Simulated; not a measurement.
# Random alloy of the zinc-blende GaP-GaAs line, x = 0.25 (64 atoms): relaxation and levels of theory

Which bonds does the relaxation leave, and how do the Kohn-Sham gap, forces and pressure change with k-mesh and functional?

Calculated with an electronic-structure code: Kohn-Sham DFT, PBE, PAW (set soft_2), plane waves; cutoff 420 eV, Γ point, fermi-dirac smearing of 0.025 eV.

**The cell**

The cell holds 64 atoms: 32 Ga, 24 P and 8 As. Its edges and angles: a = 11.140 Å, b = 11.140 Å, c = 11.140 Å, α = 90.0°, β = 90.0°, γ = 90.0°. It derives from GaP (zinc-blende GaP-GaAs) and GaAs, repeated 2×2×2. Zinc-blende GaP-GaAs: 64 atoms, 8 of 32 P sites given to As at random, cell and internal coordinates interpolated linearly between the end members (Vegard's rule); not relaxed, displaced by a Gaussian of 0.02 Å. Lattice constants are starting values near those of PBE.

Cell and atoms were relaxed with PBE. The walk converged after 4 steps by the program's count, with a largest force component of 0.00259 eV/Å; it began at an r.m.s. force component of 0.35 eV/Å. The edges went from 11.140, 11.140, 11.140 to 11.143, 11.144, 11.143 Å, and the volume from 21.601 to 21.619 Å³ an atom (+0.1 %).

The input of the reference single point:

```yaml
crystal:
  lattice:
    - [11.1431, -9.0e-05, -0.0002]
    - [-9.0e-05, 11.14355, 0.00049]
    - [-0.0002, 0.00049, 11.14267]
  atoms:
    - { symbol: Ga, position: [0.00082, 0.99881, 0.00134] }
    - { symbol: P, position: [0.1275, 0.12254, 0.12531] }
    - { symbol: Ga, position: [0.00748, 0.24964, 0.24967] }
    - { symbol: P, position: [0.12826, 0.37491, 0.37422] }
    [... 58 atom lines left out ...]
    - { symbol: Ga, position: [0.74653, 0.74699, 0.49745] }
    - { symbol: As, position: [0.87411, 0.87468, 0.62587] }
kpoints:
  mp_grid: { grid: [1, 1, 1] }
hamiltonian:
  xc: pbe
scf:
  occupations: { method: fermi_dirac, width: 0.025 }
output:
  forces: true
  stress: true
  populations: true
  dos:
    method: { smearing: { sigma: 0.08 } }
    de: 0.05
    projected: { site_lists: { As: [As], Ga: [Ga], P: [P] } }
  eigenvalues: true
  write_density: true
  write_potential: true
  volumetric_format: npy
```

**Bonds after relaxation**

Bonds by pair of elements; cutoffs follow the first minimum of g(r), held within bounds set by covalent radii, and pairs that aren't listed don't count as bonded:

| pair A-B | cutoff (Å) | bonds | mean length (Å) | spread (Å) | shortest (Å) | B about A | A about B |
| --- | --- | --- | --- | --- | --- | --- | --- |
| Ga-P | 2.83 | 96 | 2.40 | 0.007 | 2.38 | 3 | 4 |
| Ga-As | 2.88 | 32 | 2.46 | 0.006 | 2.45 | 1 | 4 |

How many atoms have how many bonded neighbours:

| element | mean | 4 |
| --- | --- | --- |
| As | 4 | 8 |
| Ga | 4 | 32 |
| P | 4 | 24 |

**Levels of theory**

Single points at the relaxed geometry:

| functional | k-mesh | Kohn-Sham gap (eV) | pressure (GPa) | r.m.s. force component (eV/Å) | SCF cycles | time |
| --- | --- | --- | --- | --- | --- | --- |
| PBE | 1×1×1 | 1.137 | 0.00 | 0.001 | 8 | 2.5 min |
| PBE | 2×2×2 | 1.150 | -0.30 | 0.010 | 8 | 13 min |
| HSE06 | 1×1×1 | 2.104 | -1.94 | 0.013 | 24 | 30 min |
| r2SCAN | 1×1×1 | 1.638 | -2.51 | 0.015 | 9 | 4.5 min |
| PBEsol | 1×1×1 | 1.059 | -2.87 | 0.007 | 8 | 1.9 min |

The gap is that between the highest filled and lowest empty Kohn-Sham level on the run's k-points. Cutoffs: 420 eV for PBE, HSE06 and PBEsol; 500 eV for r2SCAN. Times come from shared hosts and are rough.

**Findings**

The Kohn-Sham gap is 1.14 eV with PBE on the 1×1×1 mesh and 1.15 eV on 2×2×2. On the 1×1×1 mesh HSE06 changes the gap by +0.97 eV against PBE. Carrying that shift over to the 2×2×2 mesh gives 1.15 + 0.97 = 2.12 eV, an estimate that takes the shift to be alike at all k-points. On the reference's mesh the gap changes with r2SCAN by +0.50 eV and PBEsol by -0.08 eV. Against the reference the pressure changes with HSE06 by -1.9 GPa, r2SCAN by -2.5 GPa and PBEsol by -2.9 GPa; a negative change means a smaller volume than PBE would take. The denser mesh moves the energy by -79.5 meV/atom and the pressure by -0.30 GPa, so the reference mesh, on which the relaxation ran, isn't converged.

Limits: All single points share the geometry relaxed with PBE. One random arrangement of the atoms on their sites. In some runs the program notes that it cut back its work space to fit the memory limit, the exchange threshold is loose for the stress and the SCF threshold is loose for the stress. Spin–orbit coupling is left out; it splits the top valence bands of compounds with Ge, As, Se, Sb or Te and narrows their gaps.

Wall times in the study that this comes from, which may hold more runs than are used here (Ga4AsP3, 64 atoms), all on 4 threads of Intel Xeon at 2.50GHz (Skylake/Cascade Lake), shared host:

| run | level | k-mesh | cutoff | wall time |
| --- | --- | --- | --- | --- |
| SCF | PBE | 1×1×1 | 420 eV | 90 s |
| cell relaxation | PBE | 1×1×1 | 420 eV | 7.3 min |
| SCF and DOS | PBE | 1×1×1 | 420 eV | 2.5 min |
| SCF and DOS | PBE | 2×2×2 | 420 eV | 13 min |
| SCF and DOS | HSE06 | 1×1×1 | 420 eV | 30 min |
| SCF and DOS | r2SCAN | 1×1×1 | 500 eV | 4.5 min |
| SCF and DOS | PBEsol | 1×1×1 | 420 eV | 1.9 min |

[Logs are printed without paths, hosts, clocks, repeated set-up lines and the standing remarks that a program may print on its own settings, such as how far it seeks lower states.]

[Hosts, paths, dates, database ids (printed as entryN), source tags and the programs' standing remarks are cut or masked in the printed files.]
